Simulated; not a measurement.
# Decaying states in the gap of NaScSeO

Wanted: the relaxed cell of NaScSeO, its band edges and its decay constants. It is built by putting Se for part of the O in the NaScO2 structure of space group R-3m, with the volume rescaled by atomic radii. The parent structure comes from the Materials Project.

Program: an electronic-structure code. Level of theory: r2SCAN DFT, plane waves, PAW files, in the first sound run; inputs show where later runs differ. Results are calculated unless marked as measured.

The structure was built from a prototype and need not be the compound's stable phase.

### 1. The starting structure

It takes space group R3m (No. 160, trigonal). The conventional cell has a = 3.337 Å, b = 3.337 Å, c = 17.058 Å, α = 90.00°, β = 90.00°, γ = 120.00°. Nearest to Na lie 3 Se at 2.55 Å and 3 O at 2.55 Å. Nearest to Sc lie 3 O at 2.25 Å and 3 Se at 2.25 Å. Se has 3 Sc at 2.25 Å and 3 Na at 2.55 Å nearest. Nearest to O lie 3 Sc at 2.25 Å and 3 Na at 2.55 Å. It derives from NaScO2. Se for part of the O in the NaScO2 structure of space group R-3m. Farther neighbours and most contacts between anions are not listed.

### 2. Cell and atoms at rest

The substituted atoms don't fit the parent's cell, so cell and atoms relax together. A small smearing keeps the run stable in case the gap closes on the way.

Contents of input.yaml:

```yaml
crystal:
  lattice:
    - [1.6683669475, 0.9632321062, 5.6860764615]
    - [-1.6683669475, 0.9632321062, 5.6860764615]
    - [0.0, -1.9264642125, 5.6860764615]
  atoms:
    - { symbol: Na, position: [0.5, 0.5, 0.5] }
    - { symbol: Sc, position: [0.0, 0.0, 0.0] }
    - { symbol: Se, position: [0.73536121, 0.73536121, 0.73536121] }
    - { symbol: O, position: [0.26463879, 0.26463879, 0.26463879] }
kpoints:
  mp_grid: { grid: [8, 8, 8] }
scf:
  occupations: { method: gaussian, width: 0.03 }
hamiltonian:
  xc: r2scan
output:
  forces: true
  stress: true
relax:
  f_tol: 0.02
  max_steps: 60
  cell: {}
```

On the command line:

```bash
$ dft run input.yaml --threads 2 --pin off --max-ram 4096MiB --backend cpu --events-out ev --progress --plain --runs-dir out
```

Numbers of over 12 decimals in the logs are rounded to 6 here.

The log of the run:

```text
basis.fft_grid_basis auto: the FFT boxes are laid along the combinations [[1, 0, -1], [0, 1, -1], [0, 0, 1]] of the cell's own vectors, 3.337, 3.337 and 6.004 Å long. The dense box has 25×25×45 points. Along the cell's own vectors, as sized, it would have 45×45×45, 3.24 times as many. Of the 6 symmetry operations that the crystal satisfies within crystal.symmetry.tolerance (time reversal apart; of a slab, those that  [...]
Engine: dft, aarch64-unknown-linux-gnu
Pseudopotentials: kind: paw
Pseudopotential: Na, paw, valence charge 9, recommended cutoff 500 eV (meta_gga), Na.paw
Pseudopotential: Sc, paw, valence charge 11, recommended cutoff 500 eV (meta_gga), Sc.paw
Pseudopotential: Se, paw, valence charge 16, recommended cutoff 500 eV (meta_gga), Se.paw
Pseudopotential: O, paw, valence charge 6, recommended cutoff 500 eV (meta_gga), O.paw
Functional definition: r2SCAN
  parameter k0 = 0.174
  parameter k1 = 0.065
  parameter a1 = 4.9479
  exchange = r2scan_x(k0 = k0, k1 = k1, a1 = a1)
  correlation = r2scan_c
Crystal: 4 atoms, lattice volume = 54.826 Å³
Basis set: ecut = 500 eV, 1371 PW (Γ), FFT grids on a1−a3, a2−a3, a3, exchange–correlation on 100×100×180 points (64 copies of the dense FFT grid, shifted against one another)
Bands: 26, of which v1, the nominal top of the filled ones, is band 21 counted from 1 (20 counted from 0)
Symmetry: 6 space group operations
Space group: R3m (ITA 160), of the structure as read, at distance tolerance 3.8e-5 Å
k-points: 65 of 512 (time reversal used)
Non-local potential: Na, projectors of the file, l = 0: 3, l = 1: 2, l = 2: 1
Non-local potential: Sc, projectors of the file, l = 0: 3, l = 1: 2, l = 2: 3, l = 3: 1
Non-local potential: Se, projectors of the file, l = 0: 2, l = 1: 2, l = 2: 3, l = 3: 1
Non-local potential: O, projectors of the file, l = 0: 2, l = 1: 2, l = 2: 1
PAW form: soft (Blöchl's): semilocal exchange-correlation on the pseudo side does not see the compensation charge
PAW frozen core: Na, regenerated for the run's functional (the file was generated under x = pbe(κ = 0.804, μ = 0.219515), c = pbe(β = 0.066725))
PAW frozen core: Sc, regenerated for the run's functional (the file was generated under x = pbe(κ = 0.804, μ = 0.219515), c = pbe(β = 0.066725))
PAW frozen core: Se, regenerated for the run's functional (the file was generated under x = pbe(κ = 0.804, μ = 0.219515), c = pbe(β = 0.066725))
PAW frozen core: O, regenerated for the run's functional (the file was generated under x = pbe(κ = 0.804, μ = 0.219515), c = pbe(β = 0.066725))
PAW one-centre angular grid: Na, 302 points (default); XC on 339 of its mesh's 2595 points in the sphere
PAW one-centre angular grid: Sc, 590 points (default); XC on 160 Gauss nodes
PAW one-centre angular grid: Se, 590 points (default); XC on 160 Gauss nodes
PAW one-centre angular grid: O, 302 points (default); XC on 160 Gauss nodes
Initial density: superposition of atomic densities (neutral atoms: chi_scale 0, normalization atom), corrected by the library's trained network
Initial wavefunctions: pseudopotential atomic-orbital guess
Functional: x = r2scan, c = r2scan; τ floored in thin density (d = 2e-4 eV/Å³)
SCF iter   1: F=—  HF=-9679.176019 eV  |F-HF|=—  |Δ(HF+E_count)|=         —  Δρ=1.39e-2  dr2=1.46e-1  dr2_τ=1.05e-1  ethr=1.77e-3  ⟨swp⟩=5.8  Hψ=7320  notcnv=0
preconditioner: auto → none  [insulator: Δε(μ)=2.529 eV  Ē_g=15.947 eV  σ=0.030 eV  W_gap=1.00  n_scr=16 (ndim 8)  ℏωp=23.5 eV  f_vac=0.033  D(μ)=0.00/eV (n_scr^D=0)  ε∞_Penn≈3.2]
SCF iter   2: F=—  HF=-9679.306233 eV  |F-HF|=—  |Δ(HF+E_count)|=   1.30e-1  Δρ=1.40e-2  dr2=1.15e-1  dr2_τ=1.41e-2  ethr=3.46e-4  ⟨swp⟩=3.0  Hψ=3553  notcnv=0  defer=65
SCF iter   3: F=—  HF=-9679.283927 eV  |F-HF|=—  |Δ(HF+E_count)|=   2.23e-2  Δρ=3.34e-3  dr2=5.70e-3  dr2_τ=5.18e-4  ethr=2.74e-4  ⟨swp⟩=2.1  Hψ=2406  notcnv=0  defer=65
SCF iter   4: F=—  HF=-9679.283598 eV  |F-HF|=—  |Δ(HF+E_count)|=   3.29e-4  Δρ=1.56e-3  dr2=7.15e-4  dr2_τ=1.13e-4  ethr=1.36e-5  ⟨swp⟩=2.0  Hψ=2500  notcnv=0
automatic band count: iteration 4 solves 25 bands in place of 26: the levels show a gap, and the empty bands left out lie too high to hold charge; the band table lists the bands solved (type scf.n_extra_bands for more)
SCF iter   5: F=—  HF=-9679.283645 eV  |F-HF|=—  |Δ(HF+E_count)|=   4.70e-5  Δρ=4.72e-4  dr2=8.24e-5  dr2_τ=1.18e-5  ethr=1.70e-6  ⟨swp⟩=2.0  Hψ=2125  notcnv=0
SCF iter   6: F=—  HF=-9679.283654 eV  |F-HF|=—  |Δ(HF+E_count)|=   9.59e-6  Δρ=1.30e-4  dr2=3.77e-6  dr2_τ=6.05e-7  ethr=1.96e-7  ⟨swp⟩=2.0  Hψ=2016  notcnv=0
SCF iter   7: F=—  HF=-9679.283657 eV  |F-HF|=—  |Δ(HF+E_count)|=   2.99e-6  Δρ=2.21e-5  dr2=1.18e-7  dr2_τ=2.23e-8  ethr=8.97e-9  ⟨swp⟩=2.0  Hψ=2535  notcnv=0
SCF iter   8: F=-9679.283657 eV  HF=-9679.283657 eV  |F-HF|=1.30e-8  |Δ(HF+E_count)|=   5.04e-8  Δρ=6.91e-6  dr2=2.75e-8  dr2_τ=1.59e-9  ethr=2.38e-10  ⟨swp⟩=4.3  Hψ=5146  notcnv=0
SCF 1 converged in 8 iterations: F = -9679.283657 eV  dr2 = 2.75e-8
  greatest PAW one-centre occupation: 1.001 electrons in one spin orbital (limit 2), on the Sc atom at site 1 (counted from 0), in its partial waves of l = 1
relax step   1: F+E_penalty+E_count = -9679.28365739 eV  Δ(F+E_penalty+E_count) = +0.000e0 eV  max|allowed force component| = 9.710e0 eV/Å  Δτ_max = 0.0000 Å  P = +39.527 GPa  Ω = 54.826 Å³  (8 SCF iters, dr2 threshold 1.00e-7 eV, accepted)
Crystal: 4 atoms, lattice volume = 58.961 Å³
Basis set: ecut = 500 eV, 1491 PW (Γ), FFT grids on a1−a3, a2−a3, a3, exchange–correlation on 100×100×180 points (64 copies of the dense FFT grid, shifted against one another)
Initial density: handed on by an earlier stage of this run
Initial wavefunctions: those handed on with the density
iter 1 solved again at ethr=7.60e-4 eV; its pass at ethr=3.10e-3 eV (dr2=3.19e-1 eV) is discarded
SCF iter   1: F=—  HF=-9681.388762 eV  |F-HF|=—  |Δ(HF+E_count)|=         —  Δρ=2.42e-2  dr2=3.21e-1  dr2_τ=2.71e0  ethr=7.60e-4  ⟨swp⟩=1.0  Hψ=9381  notcnv=0
automatic band count: iteration 1 solves 25 bands in place of 26: the levels show a gap, and the empty bands left out lie too high to hold charge; the band table lists the bands solved (type scf.n_extra_bands for more)
preconditioner: auto → Resta (q_TF=auto, 2.578 Å⁻¹)  ε∞=4.7  [insulator: Δε(μ)=1.807 eV  Ē_g=10.111 eV  σ=0.030 eV  W_gap=1.00  n_scr=22 (ndim 8)  ℏωp=19.3 eV  f_vac=0.024  D(μ)=0.00/eV (n_scr^D=0)  ε∞_Penn≈4.7]
SCF iter   2: F=—  HF=-9681.790806 eV  |F-HF|=—  |Δ(HF+E_count)|=   4.02e-1  Δρ=1.18e-2  dr2=5.21e-2  dr2_τ=7.52e-3  ethr=7.60e-4  ⟨swp⟩=2.7  Hψ=2837  notcnv=0
[...]
automatic band count: iteration 1 solves 25 bands in place of 26: the levels show a gap, and the empty bands left out lie too high to hold charge; the band table lists the bands solved (type scf.n_extra_bands for more)
preconditioner: auto → Resta (q_TF=auto, 2.555 Å⁻¹)  ε∞=5.9  [insulator: Δε(μ)=1.364 eV  Ē_g=7.994 eV  σ=0.030 eV  W_gap=1.00  n_scr=22 (ndim 8)  ℏωp=17.6 eV  f_vac=0.030  D(μ)=0.00/eV (n_scr^D=0)  ε∞_Penn≈5.9]
SCF iter   2: F=—  HF=-9682.260272 eV  |F-HF|=—  |Δ(HF+E_count)|=   2.54e-1  Δρ=5.84e-3  dr2=1.33e-2  dr2_τ=1.98e-3  ethr=1.31e-4  ⟨swp⟩=2.3  Hψ=3202  notcnv=0
SCF iter   3: F=—  HF=-9682.259384 eV  |F-HF|=—  |Δ(HF+E_count)|=   8.88e-4  Δρ=2.80e-3  dr2=3.33e-3  dr2_τ=3.06e-4  ethr=3.15e-5  ⟨swp⟩=2.0  Hψ=2369  notcnv=0
SCF iter   4: F=—  HF=-9682.259542 eV  |F-HF|=—  |Δ(HF+E_count)|=   1.58e-4  Δρ=4.36e-4  dr2=1.11e-4  dr2_τ=1.11e-5  ethr=7.93e-6  ⟨swp⟩=2.2  Hψ=2671  notcnv=0
SCF iter   5: F=—  HF=-9682.259563 eV  |F-HF|=—  |Δ(HF+E_count)|=   2.11e-5  Δρ=2.34e-4  dr2=2.69e-5  dr2_τ=2.78e-6  ethr=2.63e-7  ⟨swp⟩=2.0  Hψ=2862  notcnv=0
SCF iter   6: F=—  HF=-9682.259572 eV  |F-HF|=—  |Δ(HF+E_count)|=   8.38e-6  Δρ=7.83e-5  dr2=4.02e-6  dr2_τ=4.65e-7  ethr=6.41e-8  ⟨swp⟩=2.0  Hψ=2862  notcnv=0
SCF iter   7: F=—  HF=-9682.259573 eV  |F-HF|=—  |Δ(HF+E_count)|=   9.41e-7  Δρ=2.94e-5  dr2=4.39e-7  dr2_τ=5.88e-8  ethr=9.57e-9  ⟨swp⟩=2.0  Hψ=2862  notcnv=0
SCF iter   8: F=-9682.259573 eV  HF=-9682.259573 eV  |F-HF|=2.43e-8  |Δ(HF+E_count)|=   2.12e-7  Δρ=7.60e-6  dr2=2.29e-8  dr2_τ=2.38e-9  ethr=9.52e-10  ⟨swp⟩=4.1  Hψ=5942  notcnv=0
SCF 3 converged in 8 iterations: F = -9682.259573 eV  dr2 = 2.29e-8
relax step   3: F+E_penalty+E_count = -9682.25957281 eV  Δ(F+E_penalty+E_count) = -4.749e-1 eV  max|allowed force component| = 3.588e-1 eV/Å  Δτ_max = 0.0942 Å  P = +5.947 GPa  Ω = 62.251 Å³  energy of the carried Pulay correction = -2.380e-3 eV  (8 SCF iters, dr2 threshold 4.00e-7 eV, accepted)
[...]
relax step   4: F+E_penalty+E_count = -9682.31882709 eV  Δ(F+E_penalty+E_count) = -5.925e-2 eV  max|allowed force component| = 3.839e-1 eV/Å  Δτ_max = 0.0281 Å  P = -1.373 GPa  Ω = 67.451 Å³  energy of the carried Pulay correction = -3.877e-3 eV  (8 SCF iters, dr2 threshold 4.00e-7 eV, accepted)
[...]
relax step   5: F+E_penalty+E_count = -9682.33374812 eV  Δ(F+E_penalty+E_count) = -1.492e-2 eV  max|allowed force component| = 3.802e-1 eV/Å  Δτ_max = 0.0347 Å  P = -0.376 GPa  Ω = 67.338 Å³  energy of the carried Pulay correction = -3.846e-3 eV  (7 SCF iters, dr2 threshold 4.00e-7 eV, accepted)
[...]
relax step   6: F+E_penalty+E_count = -9682.34328865 eV  Δ(F+E_penalty+E_count) = -9.541e-3 eV  max|allowed force component| = 2.889e-2 eV/Å  Δτ_max = 0.0196 Å  P = +0.028 GPa  Ω = 66.713 Å³  energy of the carried Pulay correction = -3.672e-3 eV  (6 SCF iters, dr2 threshold 4.00e-7 eV, accepted)
[...]
relax step   7: F+E_penalty+E_count = -9682.34348445 eV  Δ(F+E_penalty+E_count) = -1.958e-4 eV  max|allowed force component| = 6.369e-3 eV/Å  Δτ_max = 0.0037 Å  P = -0.000 GPa  Ω = 66.709 Å³  energy of the carried Pulay correction = -3.671e-3 eV  (6 SCF iters, dr2 threshold 6.15e-8 eV, accepted)
[...]
relax step   8: F+E_penalty+E_count = -9682.34922582 eV  Δ(F+E_penalty+E_count) = -5.741e-3 eV  max|allowed force component| = 6.819e-3 eV/Å  Δτ_max = 0.0000 Å  P = +0.072 GPa  Ω = 66.709 Å³  stress off target by 1.43e-1 GPa  SCF on the basis re-selected at this cell (its energy is not comparable with the rows above)  (8 SCF iters)
[...]
relax step   9: F+E_penalty+E_count = -9682.34923792 eV  Δ(F+E_penalty+E_count) = -1.210e-5 eV  max|allowed force component| = 3.924e-3 eV/Å  Δτ_max = 0.0004 Å  P = +0.002 GPa  Ω = 66.772 Å³  energy of the carried Pulay correction = -1.801e-5 eV  (4 SCF iters, dr2 threshold 5.12e-8 eV, accepted)
iter 1 solved again at ethr=3.11e-8 eV; its pass at ethr=3.10e-3 eV (dr2=1.31e-5 eV) is discarded
SCF iter   1: F=—  HF=-9682.349251 eV  |F-HF|=—  |Δ(HF+E_count)|=         —  Δρ=7.20e-6  dr2=2.35e-8  dr2_τ=5.39e-9  ethr=3.11e-8  ⟨swp⟩=3.2  Hψ=10983  notcnv=0
preconditioner: auto → Resta (q_TF=auto, 2.525 Å⁻¹)  ε∞=5.5  [insulator: Δε(μ)=1.496 eV  Ē_g=7.978 eV  σ=0.030 eV  W_gap=1.00  n_scr=22 (ndim 8)  ℏωp=17.0 eV  f_vac=0.050  D(μ)=0.00/eV (n_scr^D=0)  ε∞_Penn≈5.5]
SCF iter   2: F=—  HF=-9682.349254 eV  |F-HF|=—  |Δ(HF+E_count)|=   3.12e-6  Δρ=3.16e-6  dr2=6.02e-9  dr2_τ=9.68e-10  ethr=5.59e-11  ⟨swp⟩=2.0  Hψ=2901  notcnv=0
SCF iter   3: F=—  HF=-9682.349254 eV  |F-HF|=—  |Δ(HF+E_count)|=   1.45e-9  Δρ=1.89e-6  dr2=2.31e-9  dr2_τ=1.89e-10  ethr=1.43e-11  ⟨swp⟩=2.0  Hψ=1842  notcnv=0
SCF iter   4: F=—  HF=-9682.349254 eV  |F-HF|=—  |Δ(HF+E_count)|=   1.20e-9  Δρ=3.50e-7  dr2=9.91e-11  dr2_τ=7.38e-12  ethr=5.51e-12  ⟨swp⟩=2.0  Hψ=2145  notcnv=0
SCF iter   5: F=-9682.349254 eV  HF=-9682.349254 eV  |F-HF|=9.09e-12  |Δ(HF+E_count)|=  1.27e-11  Δρ=1.58e-7  dr2=1.46e-11  dr2_τ=1.86e-12  ethr=1.00e-12  ⟨swp⟩=4.0  Hψ=5421  notcnv=0
SCF 10 converged in 5 iterations: F = -9682.349254 eV  dr2 = 1.46e-11
relax step  10: F+E_penalty+E_count = -9682.34925428 eV  Δ(F+E_penalty+E_count) = -1.636e-5 eV  max|allowed force component| = 3.971e-3 eV/Å  Δτ_max = 0.0000 Å  P = +0.001 GPa  Ω = 66.772 Å³  stress off target by 7.60e-3 GPa  SCF on the basis re-selected at this cell (its energy is not comparable with the rows above)  (5 SCF iters)
basis re-selected at this cell: Δ(F+E_penalty+E_count) = -1.636e-5 eV, ΔP = -0.000 GPa vs the last step (what re-selecting the basis moved, of the pressure what is left beyond the Pulay correction that the steps carried, after the strain that the cell walked since its last selection, with what the two solves' SCF thresholds leave and, on support functions, any second-order correction that the steps lacked; it is no m [...]
SCF converged after 5 iterations
Free energy (F): -9682.349254 eV
Harris-Foulkes:  -9682.349254 eV  (|F-HF|=9.09e-12)
Internal energy: -9682.349254 eV  (E = F + TS)
E sigma→0 (E₀):  -9682.349254 eV
Fermi energy:    9.581636 eV
--- Per-component energies (eV) ---
  E_band       = -748.162098
  E_kinetic    = 680.905350
  E_local      = -4682.587098  (includes V_loc(G=0)·N_el)
  E_nonlocal   = -354.892720
  E_hartree    = 1998.203693
  E_xc         = -313.165894
  E_vxc        = -414.521366  (∫ρ·V_xc dr)
  E_paw        = -3314.090715  (= ΣΔE_a)
  E_vpaw       = 0.038530  (= ΣTr[D̂ρ^β])
  E_aug_tail   = 0.000803  (compensation charges beyond the density's cutoff)
  E_vtau       = 26.487031  (kinetic-family band-sum trace: ∫τ·v_τ [+ j·A + Jᵃ·Aᵃ] dr)
  E_ewald      = -3694.661202
  E_core_change = -2.061470  (= ΣΔE_core)
  E_smearing   = -0.000000  (= −TS)
  E_closure    = 0.000000  (closes the sum)
  Σ components = -9682.349254   (vs F -9682.349254, Δ=0.00e0)
--- Forces (eV/Å), atoms counted from 1 ---
  atom   1  Na     0.00000000    -0.00000000     0.00208601
  atom   2  Sc    -0.00000000    -0.00000000     0.00397247
  atom   3  Se     0.00000000     0.00000000    -0.00265707
  atom   4  O     -0.00000000     0.00000000    -0.00339508
  max |Σ_I F_I| component: 6.33e-6 eV/Å
--- Stress (GPa, compression-positive) ---
       -0.001608       0.000000      -0.000000
        0.000000      -0.001608      -0.000000
       -0.000000      -0.000000       0.007603
  P = ⅓ Tr σ = 0.0015 GPa (0.015 kbar)
--- Relaxed structure (8 steps of the walk, 8 accepted, 2 SCFs on fresh bases) ---
  F+E_penalty+E_count = -9682.34925428 eV   max|allowed force component| = 3.971e-3 eV/Å   (the final SCF, on the basis selected at the relaxed cell)
  cell:  # Å, volume = 66.7717 Å³
    - [1.751608, 1.011291, 6.282434]
    - [-1.751608, 1.011291, 6.282434]
    - [0, -2.022583, 6.282434]
  atoms:
    - { symbol: Na, position: [0.511321, 0.511321, 0.511321] }
    - { symbol: Sc, position: [-0.017283, -0.017283, -0.017283] }
    - { symbol: Se, position: [0.739632, 0.739632, 0.739632] }
    - { symbol: O, position: [0.266329, 0.266329, 0.266329] }
```

Elapsed: 87 s, on 2 threads of Arm Neoverse V2, shared host; peak memory 0.56 GiB; 2.8 min of CPU time.

Step by step:

| step | energy less that of the first step (eV) | largest force component (eV/Å) | pressure (GPa) | volume (Å³) |
| --- | --- | --- | --- | --- |
| 1 | 0.0000 | 9.7098 | 39.53 | 54.83 |
| 2 | -2.5011 | 3.1335 | 15.26 | 58.96 |
| 3 | -2.9759 | 0.3588 | 5.95 | 62.25 |
| 4 | -3.0352 | 0.3839 | -1.37 | 67.45 |
| 5 | -3.0501 | 0.3802 | -0.38 | 67.34 |
| 6 | -3.0596 | 0.0289 | 0.03 | 66.71 |
| 7 | -3.0598 | 0.0064 | 0.00 | 66.71 |
| 8* | -3.0656 | 0.0068 | 0.07 | 66.71 |
| 9 | -3.0656 | 0.0039 | 0.00 | 66.77 |
| 10* | -3.0656 | 0.0040 | 0.00 | 66.77 |

Relaxation steps marked * repeat the geometry before them on a plane-wave basis chosen anew for their cell, so energy and pressure can jump there.

Forces are held to the 6 operations that the run works with; a distortion that breaks them can't arise in this run.

| conventional cell, symmetrised | before | after | change |
| --- | --- | --- | --- |
| a (Å) | 3.337 | 3.503 | +5.0 % |
| b (Å) | 3.337 | 3.503 | +5.0 % |
| c (Å) | 17.058 | 18.847 | +10.5 % |
| volume (Å³/atom) | 13.71 | 16.69 | +21.8 % |

The atoms that moved most (Å, as changes of fractional coordinates times the final cell):

| atom | dx | dy | dz | length |
| --- | --- | --- | --- | --- |
| Sc2 | 0.000 | 0.000 | -0.326 | 0.326 |
| Na1 | 0.000 | 0.000 | 0.213 | 0.213 |
| Se3 | 0.000 | 0.000 | 0.080 | 0.080 |
| O4 | 0.000 | 0.000 | 0.032 | 0.032 |

This step gave:

```yaml
free_energy: -9682.3493 eV
fermi_energy: 9.582 eV
pressure: 0.001462 GPa
```

The largest force component on a free atom ends at 0.0040 eV/Å.

### 3. The bulk crystal and its band edges

The energy window and the wavevectors of the next steps follow from the band edges, so these are searched first, off the mesh as well.

Contents of input.yaml:

```yaml
crystal:
  lattice:
    - [1.7516082346, 1.0112914858, 6.2824337574]
    - [-1.7516082346, 1.0112914858, 6.2824337574]
    - [0.0, -2.0225829716, 6.2824337574]
  atoms:
    - { symbol: Na, position: [0.5113213548, 0.5113213548, 0.5113213548] }
    - { symbol: Sc, position: [-0.0172830706, -0.0172830706, -0.0172830706] }
    - { symbol: Se, position: [0.739632297, 0.739632297, 0.739632297] }
    - { symbol: O, position: [0.2663294188, 0.2663294188, 0.2663294188] }
kpoints:
  mp_grid: { grid: [8, 8, 8] }
  band_path: { path: [VBM, CBM], npoints: 30 }
scf:
  occupations: { method: fixed }
hamiltonian:
  xc: r2scan
output:
  eigenvalues: true
  write_potential: true
  write_density: true
  volumetric_format: npy
```

The log of the run:

```text
[...]
Crystal: 4 atoms, lattice volume = 66.772 Å³
Basis set: ecut = 500 eV, 1691 PW (Γ), FFT grids on a1−a2, a2, −a2+a3, exchange–correlation on 108×200×108 points (64 copies of the dense FFT grid, shifted against one another)
Bands: 26, of which v1, the nominal top of the filled ones, is band 21 counted from 1 (20 counted from 0)
Symmetry: 6 space group operations
[...]
k-points: 65 of 512 (time reversal used)
[...]
SCF iter   1: F=—  HF=-9682.295155 eV  |F-HF|=—  |Δ(HF+E_count)|=         —  Δρ=1.25e-2  dr2=1.51e-1  dr2_τ=6.39e-2  ethr=1.77e-3  ⟨swp⟩=4.0  Hψ=5938  notcnv=0  defer=94
[...]
SCF iter   8: F=-9682.349254 eV  HF=-9682.349254 eV  |F-HF|=1.45e-8  |Δ(HF+E_count)|=   1.01e-7  Δρ=5.13e-6  dr2=2.62e-8  dr2_τ=1.35e-9  ethr=2.38e-10  ⟨swp⟩=7.6  Hψ=5313  notcnv=0
SCF 1 converged in 8 iterations: F = -9682.349254 eV  dr2 = 2.62e-8
[...]
NSCF: frozen V_eff on 32 k-points
[...]
SCF converged after 8 iterations
Free energy (F): -9682.349254 eV
[...]
Internal energy: -9682.349254 eV  (E = F + TS)
E sigma→0 (E₀):  -9682.349254 eV
Fermi energy:    8.833769 eV
[...]
--- Band table (eV; the first three rows and the last of 65) ---
  k-point 0: bands = [... 17 lower, 4.5346, 6.5057, 8.8338, 8.8338, 10.7399, 11.0848, 11.0848, 11.5830, ... 1 higher]
  k-point 1: bands = [... 17 lower, 4.5708, 6.5268, 7.8726, 8.5292, 10.8563, 11.3053, 11.3710, 11.8295, ... 1 higher]
  k-point 2: bands = [... 17 lower, 4.6477, 5.8767, 6.7652, 8.0151, 10.7736, 11.5345, 11.8035, 12.3109, ... 1 higher]
  k-point 64: bands = [... 17 lower, 4.5430, 5.1736, 8.7942, 8.7942, 11.0912, 11.0912, 11.2306, 12.9921, ... 1 higher]
```

The job ended after 26 s (2 threads; peak memory 0.52 GiB).

Reading the cycles: dr2 is the Hartree energy of the density residual (eV), the measure of convergence; HF is the Harris–Foulkes estimate of the energy, which meets the free energy F at convergence.

This step gave:

```yaml
fermi_energy: 8.834 eV
gap_on_the_k_mesh: 1.496 eV
gap_on_path: 1.496 eV, by band count; negative where bands overlap
direct_gap_on_path: 1.906 eV
edge_places_on_path: 0, 1.088 1/A along the path
```

The electronic bands at the labelled points (eV, zero at the Fermi level (highest filled level under fixed occupations); v1 is the highest filled band, c1 the lowest empty one):

| point | v4 | v3 | v2 | v1 | c1 | c2 | c3 | c4 |
| --- | --- | --- | --- | --- | --- | --- | --- | --- |
| VBM | -4.30 | -2.33 | 0.00 | 0.00 | 1.91 | 2.25 | 2.25 | 2.75 |
| halfway | -4.18 | -2.95 | -2.11 | -0.82 | 1.89 | 2.84 | 2.95 | 3.68 |
| CBM | -4.10 | -3.44 | -2.57 | -1.31 | 1.50 | 2.95 | 3.32 | 4.39 |

The searched edges give 1.50 eV, as on the mesh.

(Part 1 of 3 ends here.)

[Logs are printed without paths, hosts, clocks, repeated set-up lines and the standing remarks that a program may print on its own settings, such as how far it seeks lower states.]

[Hosts, paths, dates, database ids (printed as entryN), source tags and the programs' standing remarks are cut or masked in the printed files.]
